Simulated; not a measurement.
# From PBE to G0W0: SnSe2/SnSe2 (1T bilayer), part 2 of 2

Aim: the quasiparticle gap of SnSe2/SnSe2 (1T bilayer), starting from PBE.

PBE, then G0W0 on it, plane waves, PAW. Known limits of the many-body steps: finite bands, screening cutoff and k mesh; no spin-orbit coupling in G0W0.

So far. Step 3 (Bands along the symmetry lines): Over mesh and path the gap is 0.704 eV, from k = (0.100, 0.000, 0.000) to k = (0.500, 0.000, 0.000). The least direct gap found is 1.046 eV, at k = (0.500, 0.000, 0.000).

## (4) The quasiparticle correction

G0W0 replaces the xc potential by a self-energy built once from the orbitals of the start. Levels are corrected in the window of bands that the input names, at points of the mesh.

This step: G0W0 on PBE, plane waves, PAW; PAW set soft_1.

input.yaml reads:

```yaml
crystal:
  lattice:
    - [3.8231287535, 0.0, 0.0]
    - [-1.9115643767, 3.3109266225, 0.0]
    - [0.0, 0.0, 43.3]
  atoms:
    - { symbol: Sn, position: [0.0, 0.0, 0.4207572842] }
    - { symbol: Se, position: [0.3333333333, 0.6666666667, 0.4577396926] }
    - { symbol: Se, position: [0.6666666667, 0.3333333333, 0.383790764] }
    - { symbol: Sn, position: [0.6666666667, 0.3333333333, 0.5792427158] }
    - { symbol: Se, position: [0.0, 0.0, 0.616209236] }
    - { symbol: Se, position: [0.3333333333, 0.6666666667, 0.5422603074] }
  periodic: [true, true, false]
kpoints:
  mp_grid: { grid: [6, 6, 1] }
hamiltonian:
  xc: pbe
  pseudopotentials: { kind: paw, paw: { folder: soft_1 } }
scf:
  occupations: { method: fixed }
  convergence: { dr2_threshold: 1.0e-10 }
gw:
  n_empty_bands: 808
  ecut_chi: 75.0
  qp_bands: [v2, c2]
  qp_kpoints: band_edges
  screening: { model: contour_deformation }
```

On the command line:

```sh
$ dft run input.yaml --threads 4 --pin off --max-ram 17510MiB --backend cpu --events-out ev --progress --plain --runs-dir out
```

Numbers of over 12 decimals in the logs are rounded to 6 here.

Output:

```text
[...]
Crystal: 6 atoms, lattice volume = 548.096 Å³
Basis set: ecut = 420 eV, 10681 PW (Γ)
Bands: 56, of which v1, the nominal top of the filled ones, is band 46 counted from 1 (45 counted from 0)
Symmetry: 12 space group operations
[...]
k-points: 7 of 36
[...]
SCF iter  13: F=-33926.896973 eV  HF=-33926.896973 eV  |F-HF|=5.46e-10  |Δ(HF+E_count)|=  5.17e-10  Δρ=7.27e-8  dr2=8.04e-11  ethr=1.00e-12  ⟨swp⟩=21.0  Hψ=2833  notcnv=0
SCF 1 converged in 13 iterations: F = -33926.896973 eV  dr2 = 8.04e-11
[...]
WARN: eigensolver did not converge (k=1): 2 band(s) unlocked after 6 eigensolves, warm-restarted (20 sweeps on the last) at ethr=1.46e-11 eV (storage-precision floor; scheduled 1.00e-12 eV) (lowest unlocked band 857, counted from 0; max residual 9.68e-4 eV among the unlocked bands, 9.68e-4 eV over every band; other slots of this pass that fall short are told together in one closing line; warning suppressed until the next SCF loop or pass starts)
G₀W₀ screening: q 1/7
[... further progress lines ...]
SCF converged after 13 iterations
Free energy (F): -33926.896973 eV
[...]
Internal energy: -33926.896973 eV  (E = F + TS)
E sigma→0 (E₀):  -33926.896973 eV
Fermi energy:    -5.946477 eV
[...]
--- Band table (eV; the first three rows and the last of 7) ---
  k-point 0: bands = [... 42 lower, -6.0585, -6.0585, -6.0089, -6.0089, -4.5686, -4.0181, -2.8715, -2.7918, ... 6 higher]
  k-point 1: bands = [... 42 lower, -7.0612, -6.5912, -6.0076, -5.9465, -3.8215, -3.5977, -2.1824, -1.9203, ... 6 higher]
  k-point 2: bands = [... 42 lower, -6.9980, -6.4506, -6.2267, -6.1554, -4.7374, -4.6189, -1.9457, -1.5797, ... 6 higher]
  k-point 6: bands = [... 42 lower, -7.1960, -6.8600, -6.8600, -6.5246, -4.1950, -4.1950, -1.0351, -0.8111, ... 6 higher]
  ° read free of the cell's end (the report's vacuum.weakly_bound_levels)
--- G₀W₀: contour deformation, 7 samples at zero and on the imaginary axis and 1 off it, 36 q-points, 808 empty bands' worth ---
  eigenvalues of the whole cell's RPA ε∞ on this k-mesh (on a slab, of 1 + 4πα/V) = 1.2467, 4.1412, 4.1412; static W/v taken at q = 0 is 0.402236
  band pass: the eigensolver left bands unlocked in 1 slot; of largest residual, k=1: 1 band unlocked, the lowest band 858 (counted from 1), max residual 1.67e-4 eV over all its bands; `*` marks the rows of those k-points, and any row can be off: every row's sums read bands of every k-point
  bands read: the sum over 854 bands ends inside a degenerate multiplet in 2 slots, whose members it reads at an even weight; the widest, k=0: bands 854 to 855 (counted from 1) at 1/2 each
  gw.qp_kpoints: band_edges: 6 of 7 stored k-points solved, in 1 pass; an edge of the gap read off the rows below is read off those points alone
    valence top: of the k-points left out ik 6 came nearest to being solved in a further pass, in band 46 (counted from 1, as in the quasiparticle table): it holds the edge there only if its correction is more favourable than any solved in that band by at least 0.569 eV; those differ by 0.066 eV
    conduction bottom: of the k-points left out ik 6 came nearest to being solved in a further pass, in band 47 (counted from 1, as in the quasiparticle table): it holds the edge there only if its correction is more favourable than any solved in that band by at least 1.037 eV; those differ by 0.149 eV
    ik  band        ε_KS         Σx   Σc(E_QP)       V_xc       Z   E_QP_lin       E_QP  E_QP is
     0    45     -6.0089   -17.5260     1.5842   -15.5485  0.7166    -6.4078    -6.4021  root
     0    46     -6.0089   -17.5260     1.5842   -15.5485  0.7166    -6.4078    -6.4021  root
     0    47     -4.5686   -11.2984    -2.7668   -14.4665  0.7573    -4.1645    -4.1672  root
     0    48     -4.0181   -11.6577    -3.0024   -15.1347  0.7473    -3.5360    -3.5436  root
     1    45     -6.0076   -17.4500     1.6241   -15.4180  0.7163    -6.4215    -6.4155  root *
     1    46     -5.9465   -17.5139     1.5976   -15.5136  0.7179    -6.3547    -6.3491  root *
     1    47     -3.8215   -11.9300    -3.0637   -15.4704  0.7326    -3.3378    -3.3449  root *
     1    48     -3.5977   -11.7876    -3.2342   -15.5113  0.7282    -3.0994    -3.1083  root *
     2    45     -6.2267   -17.3417     1.7346   -15.1781  0.7110    -6.6636    -6.6557  root
     2    46     -6.1554   -17.4199     1.7008   -15.2959  0.7131    -6.5857    -6.5786  root
     2    47     -4.7374   -10.6755    -2.9214   -13.9869  0.7447    -4.3433    -4.3474  root
     2    48     -4.6189   -10.7905    -2.9878   -14.1878  0.7421    -4.2045    -4.2093  root
     3    45     -6.3526   -17.3093     1.7959   -15.0772  0.7067    -6.7977    -6.7888  root
     3    46     -6.2778   -17.3920     1.7601   -15.2022  0.7095    -6.7165    -6.7075  root
     3    47     -5.2317   -10.8789    -2.6073   -13.8175  0.7459    -4.8982    -4.9004  root
     3    48     -5.1512   -10.7667    -2.7863   -13.9284  0.7446    -4.7726    -4.7758  root
     4    45     -6.6177   -16.8900     1.9410   -14.4711  0.7043    -7.1064    -7.0956  root
     4    46     -6.2414   -17.2040     1.8373   -14.9076  0.7141    -6.7088    -6.7004  root
     4    47     -3.8569   -11.8828    -3.1314   -15.4949  0.7256    -3.3673    -3.3763  root
     4    48     -3.7248   -11.8653    -3.2226   -15.5770  0.7211    -3.2264    -3.2358  root
     5    45     -6.6830   -16.9469     2.0062   -14.4628  0.6984    -7.1725    -7.1609  root
     5    46     -6.3307   -17.1235     1.8194   -14.8507  0.7116    -6.7930    -6.7841  root
     5    47     -4.3703   -11.3892    -2.8958   -14.7037  0.7345    -3.9467    -3.9516  root
     5    48     -4.2780   -11.4335    -3.0156   -14.8989  0.7318    -3.8216    -3.8282  root
```

Run time: 8.8 min. Hardware: 4 threads of AMD EPYC 9R14 (Zen 4), shared host; peak memory 8 GiB; 34 min of CPU time.

Numbers from this step:

| Property | Result |
| --- | --- |
| bands summed | 854 |
| plane waves in the screening matrix | 823 |
| q-points in the mesh | 36 |
| G0W0 gap over the corrected points | 1.449 eV |
| k of the valence top | 0, 0.1667, 0 |
| k of the conduction bottom | 0, -0.5, 0 |
| starting gap on the mesh | 0.7147 eV |
| Z at the valence top | 0.7179 |
| Z at the conduction bottom | 0.7459 |
| least direct G0W0 gap over the corrected points | 1.807 eV |

Over 6 of 7 irreducible mesh points the G0W0 gap is 1.449 eV, from k = (0.000, 0.167, 0.000) to k = (0.000, -0.500, 0.000). The PBE gap of this run on the mesh is 0.715 eV. The two states that bound the G0W0 gap lie that far apart at the start, so the correction of the gap is 1.449 − 0.715 = +0.734 eV. The program's warnings for this run: eigensolver not converged.

Labels follow the order of the start: v1 is the top filled band, c1 the lowest empty one; levels that stay degenerate share a row, the window can cut a multiplet, doubted levels are not marked in this list, bands outside the window were not corrected, and the list may be a part of the corrected levels. The levels before and after the correction (eV, zero at the valence-band top of each column):

```tsv
	conduction bottom	valence top
Kohn-Sham	0.71	0.00
G0W0	1.45	0.00
```

```tsv
	level	occupation	energy (eV)
Kohn-Sham	(0 0.167 0) v2	2	-0.061
Kohn-Sham	(0 0.167 0) v1	2	0.000
Kohn-Sham	(0 0.167 0) c1	0	2.125
Kohn-Sham	(0 0.167 0) c2	0	2.349
Kohn-Sham	(0 -0.5 0) v2	2	-0.406
Kohn-Sham	(0 -0.5 0) v1	2	-0.331
Kohn-Sham	(0 -0.5 0) c1	0	0.715
Kohn-Sham	(0 -0.5 0) c2	0	0.795
G0W0	(0 0.167 0) v2	2	-0.066
G0W0	(0 0.167 0) v1	2	0.000
G0W0	(0 0.167 0) c1	0	3.004
G0W0	(0 0.167 0) c2	0	3.241
G0W0	(0 -0.5 0) v2	2	-0.440
G0W0	(0 -0.5 0) v1	2	-0.358
G0W0	(0 -0.5 0) c1	0	1.449
G0W0	(0 -0.5 0) c2	0	1.573
```

The parts of the quasiparticle energy for the two states that bound the G0W0 gap, in eV on the run's own scale (QP = start + Σx + Σc − Vxc, with Σc at the quasiparticle energy):

```tsv
edge	k	band	start	Σx	Σc	Vxc	Z	QP
valence top	(0.000, 0.167, 0.000)	46	−5.947	−17.514	1.598	−15.514	0.718	−6.349
conduction bottom	(0.000, -0.500, 0.000)	47	−5.232	−10.879	−2.607	−13.818	0.746	−4.900
```

## (5) Spin-orbit coupling

This run has two-component orbitals with spin-orbit coupling.

This step: DFT, PBE with spin-orbit coupling, plane waves, PAW; PAW set soft_1.

Changes to input.yaml since step 4:

```diff
@@ -15,13 +15,25 @@
   mp_grid: { grid: [6, 6, 1] }
+  band_path:
+    path:
+      - [0.0, 0.0, 0.0]
+      - [0.5, 0.0, 0.0]
+      - [0.3333333333, 0.3333333333, 0.0]
+      - [0.1, 0.0, 0.0]
+    npoints: 1
 hamiltonian:
   xc: pbe
-  pseudopotentials: { kind: paw, paw: { folder: soft_1 } }
+  pseudopotentials: { kind: paw_fr, paw: { folder: soft_1 } }
 scf:
-  occupations: { method: fixed }
-  convergence: { dr2_threshold: 1.0e-10 }
-gw:
-  n_empty_bands: 808
-  ecut_chi: 75.0
-  qp_bands: [v2, c2]
-  qp_kpoints: band_edges
-  screening: { model: contour_deformation }
+  occupations: { method: fermi_dirac, width: 0.02 }
+  n_extra_bands: 12
+magnetization:
+  noncollinear: true
+  spin_orbit: true
+output:
+  eigenvalues: true
+  forces: true
+  stress: true
+  write_density: true
+  write_potential: true
+  elf: true
+  volumetric_format: npy
```

Output:

```text
[...]
non-collinear run that drives no moment, with spin-orbit: no starting moment large enough to seed its density (crystal.atoms[].spin), no starting occupations that ask for one, no magnetisation constraint and no magnetic field, so the semilocal B_xc is pinned to zero
Crystal: 6 atoms, lattice volume = 548.096 Å³
Basis set: ecut = 420 eV, 10681 PW (Γ), exchange–correlation on 54×54×600 points (8 copies of the dense FFT grid, shifted against one another)
Bands: 104, of which v1, the nominal top of the filled ones, is band 92 counted from 1 (91 counted from 0)
Symmetry: 12 space group operations + 12 with time reversal
[...]
k-points: 7 of 36
Projection manifold: j_resolved (fully-relativistic pseudo-atomic orbitals)
[...]
SCF iter   1: F=—  HF=-33932.385215 eV  |F-HF|=—  |Δ(HF+E_count)|=         —  Δρ=1.58e-2  dr2=2.04e0  dr2_m=0.00e0 (ungated)  ethr=2.25e-3  |M|=0.00e0 ∫|m|=0.00e0 μB  |m|>n=0.0e0 m-floor=0.0e0 τ_xc=0.0e0  β_m=0.30  ⟨swp⟩=1.7  Hψ=2551  notcnv=0
[...]
spin=Noncollinear: Resta preconditioning applied to the charge; magnetization (m_x, m_y, m_z) channels mix plain (no charge-response kernel on spin).
SCF iter   2: F=—  HF=-33931.936113 eV  |F-HF|=—  |Δ(HF+E_count)|=   4.49e-1  Δρ=9.63e-3  dr2=5.29e-1  dr2_m=0.00e0 (ungated)  ethr=2.22e-3  |M|=0.00e0 ∫|m|=0.00e0 μB  |m|>n=0.0e0 m-floor=0.0e0 τ_xc=0.0e0  β_m=0.43  ⟨swp⟩=3.1  Hψ=531  notcnv=0
[...]
Absolute magnetization: 0.0000 μB (∫|m|)
  site 0: m = (+0.0000, +0.0000, +0.0000) μB, |m| = 0.0000 μB  (R = 1.12 Å)
  site 1: m = (+0.0000, +0.0000, +0.0000) μB, |m| = 0.0000 μB  (R = 1.12 Å)
  site 2: m = (+0.0000, +0.0000, +0.0000) μB, |m| = 0.0000 μB  (R = 1.12 Å)
  site 3: m = (+0.0000, +0.0000, +0.0000) μB, |m| = 0.0000 μB  (R = 1.12 Å)
  site 4: m = (+0.0000, +0.0000, +0.0000) μB, |m| = 0.0000 μB  (R = 1.12 Å)
  site 5: m = (+0.0000, +0.0000, +0.0000) μB, |m| = 0.0000 μB  (R = 1.12 Å)
Free energy (F): -33931.843105 eV
[...]
Internal energy: -33931.843105 eV  (E = F + TS)
E sigma→0 (E₀):  -33931.843105 eV
Fermi energy:    -5.550235 eV
[...]
--- Forces (eV/Å), atoms counted from 1 ---
  atom   1  Sn     0.00000000     0.00000000    -0.03687895
  atom   2  Se     0.00000000     0.00000000     0.00583582
  atom   3  Se     0.00000000    -0.00000000    -0.09597544
  atom   4  Sn    -0.00000000    -0.00000000     0.03687895
  atom   5  Se     0.00000000     0.00000000     0.09597544
  atom   6  Se    -0.00000000    -0.00000000    -0.00583582
  max |Σ_I F_I| component: 1.73e-17 eV/Å
--- 2D stress c σ (N/m, compression-positive) ---
        2.325242      -0.000000       0.000000
       -0.000000       2.325242       0.000000
        0.000000       0.000000       0.000000
  P = ½ c Tr σ = 2.3252 N/m
--- Band table (eV; the first three rows and the last of 7) ---
  k-point 0: bands = [... 88 lower, -5.9216, -5.9216, -5.8715, -5.8715, -4.5509, -4.5509, -4.0018, -4.0018, ... 8 higher]
  k-point 1: bands = [... 88 lower, -5.9913, -5.9913, -5.9343, -5.9343, -3.8139, -3.8139, -3.5948, -3.5948, ... 8 higher]
  k-point 2: bands = [... 88 lower, -6.1817, -6.1817, -6.1383, -6.1383, -4.7254, -4.7254, -4.6083, -4.6083, ... 8 higher]
  k-point 6: bands = [... 88 lower, -6.8226, -6.8226, -6.5214, -6.5214, -4.1887, -4.1887, -4.1880, -4.1880, ... 8 higher]
[key lines of the parts left out:]
SCF converged after 11 iterations
Magnetization: |M| = 0.0000 μB,  M = (+0.0000, +0.0000, +0.0000) μB
```

Run time: 31 s. Hardware: 4 threads; peak memory 3.4 GiB; 2 min of CPU time.

Numbers from this step:

- gap: 0.6587 eV
- valence top at: Γ
- conduction bottom at: M
- least direct gap: 1.047 eV
- cell height: 43.3 Å
- thickness between outer atoms: 10.06 Å
- ionisation potential (top face): 5.871 eV
- electron affinity (top face): 5.213 eV

Over mesh and listed points the gap is 0.659 eV, from k = Γ to k = (0.500, 0.000, 0.000). The least direct gap found is 1.047 eV, at k = (0.500, 0.000, 0.000). PBE+SOC against PBE: 0.659 − 0.704 = −0.045 eV. Mesh, set of files and cutoff are the same, but the valence top lies at another k point, so this need not be the shift of one pair of states. The spin-orbit run sees mesh and listed points alone, so its gap is an upper bound: the coupling can move an edge off these points, and the change over the zone, its sign included where it is small, is not known. The program's warnings for this run: xc potential rough in thin density.

## (6) Side by side

Each gap is the least one over the points named; times are wall times on shared hosts, not benchmarks. A G0W0 time includes the run's own self-consistent start. Runs with listed points see these and the mesh alone, so an edge that moves elsewhere is missed. Rows marked * are further runs, not shown as steps, whose inputs differ from the G0W0 step on the same start in the columns given; solver thresholds can differ too. Symmetry makes (0.500, 0.000, 0.000) and (0.000, -0.500, 0.000) one point.

```tsv
level	mesh	files, cutoff	bands summed, screening	points	gap (eV)	valence top	conduction bottom	least direct gap (eV)	time
PBE	6×6×1	soft_1 PAW, 420 eV	-	mesh and path	0.704	(0.100, 0.000, 0.000)	(0.500, 0.000, 0.000)	1.046	6.4 s
PBE+SOC	6×6×1	soft_1 PAW, 420 eV	-	mesh and listed points	0.659	Γ	(0.500, 0.000, 0.000)	1.047	31 s
G0W0@PBE*	6×6×1	soft_1 PAW, 420 eV	372, 41 eV	6 of 7 irreducible mesh points	1.421	(0.000, 0.167, 0.000)	(0.000, -0.500, 0.000)	1.801	1.8 min
G0W0@PBE	6×6×1	soft_1 PAW, 420 eV	854, 75 eV	6 of 7 irreducible mesh points	1.449	(0.000, 0.167, 0.000)	(0.000, -0.500, 0.000)	1.807	8.8 min
```

## (7) What came out

- PBE gap over mesh and path: 0.704 eV, from k = (0.100, 0.000, 0.000) to k = (0.500, 0.000, 0.000)
- G0W0@PBE gap over 6 of 7 irreducible mesh points: 1.449 eV, from k = (0.000, 0.167, 0.000) to k = (0.000, -0.500, 0.000)
- PBE+SOC gap over mesh and listed points: 0.659 eV
- GW settings: 6×6×1 mesh, 808 empty bands, screening to 75 eV, PAW set soft_1 files
- known limits: finite bands, screening cutoff and k mesh; no spin-orbit coupling in G0W0

Over 6 of 7 irreducible mesh points the G0W0 gap is 1.449 eV, from k = (0.000, 0.167, 0.000) to k = (0.000, -0.500, 0.000). The PBE gap of this run on the mesh is 0.715 eV. The two states that bound the G0W0 gap lie that far apart at the start, so the correction of the gap is 1.449 − 0.715 = +0.734 eV. The valence state moves by −6.349 − (−5.947) = −0.402 eV and the conduction state by −4.900 − (−5.232) = +0.332 eV, on the run's own scale; with 372 bands the edge states move by −0.108 and +0.598 eV, so the split between the edges depends on the bands and cutoff. Over mesh and path, PBE puts the valence top at k = (0.100, 0.000, 0.000), where no G0W0 correction was computed. The G0W0 gap over the whole zone is therefore not known from this run; at its settings it can only be equal to or under the 1.449 eV found, and no correction is carried over from another point. For the start itself the gap is 0.704 eV over mesh and path and 0.715 eV on the mesh of the G0W0 run. From 372 bands and 41 eV to 854 bands and 75 eV the gap moves by 1.449 − 1.421 = +0.028 eV; bands and screening cutoff rise together, so their parts are not told apart. Two runs can't test a law of convergence, so the limit is not known. PBE+SOC against PBE: 0.659 − 0.704 = −0.045 eV. Mesh, set of files and cutoff are the same, but the valence top lies at another k point, so this need not be the shift of one pair of states. The spin-orbit run sees mesh and listed points alone, so its gap is an upper bound: the coupling can move an edge off these points, and the change over the zone, its sign included where it is small, is not known. What spin-orbit coupling does to the G0W0 levels was not computed, so no sum with the G0W0 gap is formed. For the G0W0 step: the program's warnings for this run: eigensolver not converged. The G0W0 runs are scalar-relativistic. No pair of G0W0 runs that differ in the mesh alone is shown (6×6×1 is a supercell whose nearest images lie 23 Å apart), so the error from the mesh is not known here. G0W0 is shown with one set of atomic data (soft_1 PAW), so the error from the files is not known here.

[Paths, hosts, dates, memory and timing lines, banners, echoed tables and standing remarks are left out of the program output.]

[Logs are printed without paths, hosts, clocks, repeated set-up lines and the standing remarks that a program may print on its own settings, such as how far it seeks lower states.]

[Runs of the session that timed out or met a known fault of the program may be left out.]

[Cells called generated may have been cut or substituted from an entry of the Crystallography Open Database or the Materials Project.]

[Hosts, paths, dates, database ids (printed as entryN), source tags and the programs' standing remarks are cut or masked in the printed files.]
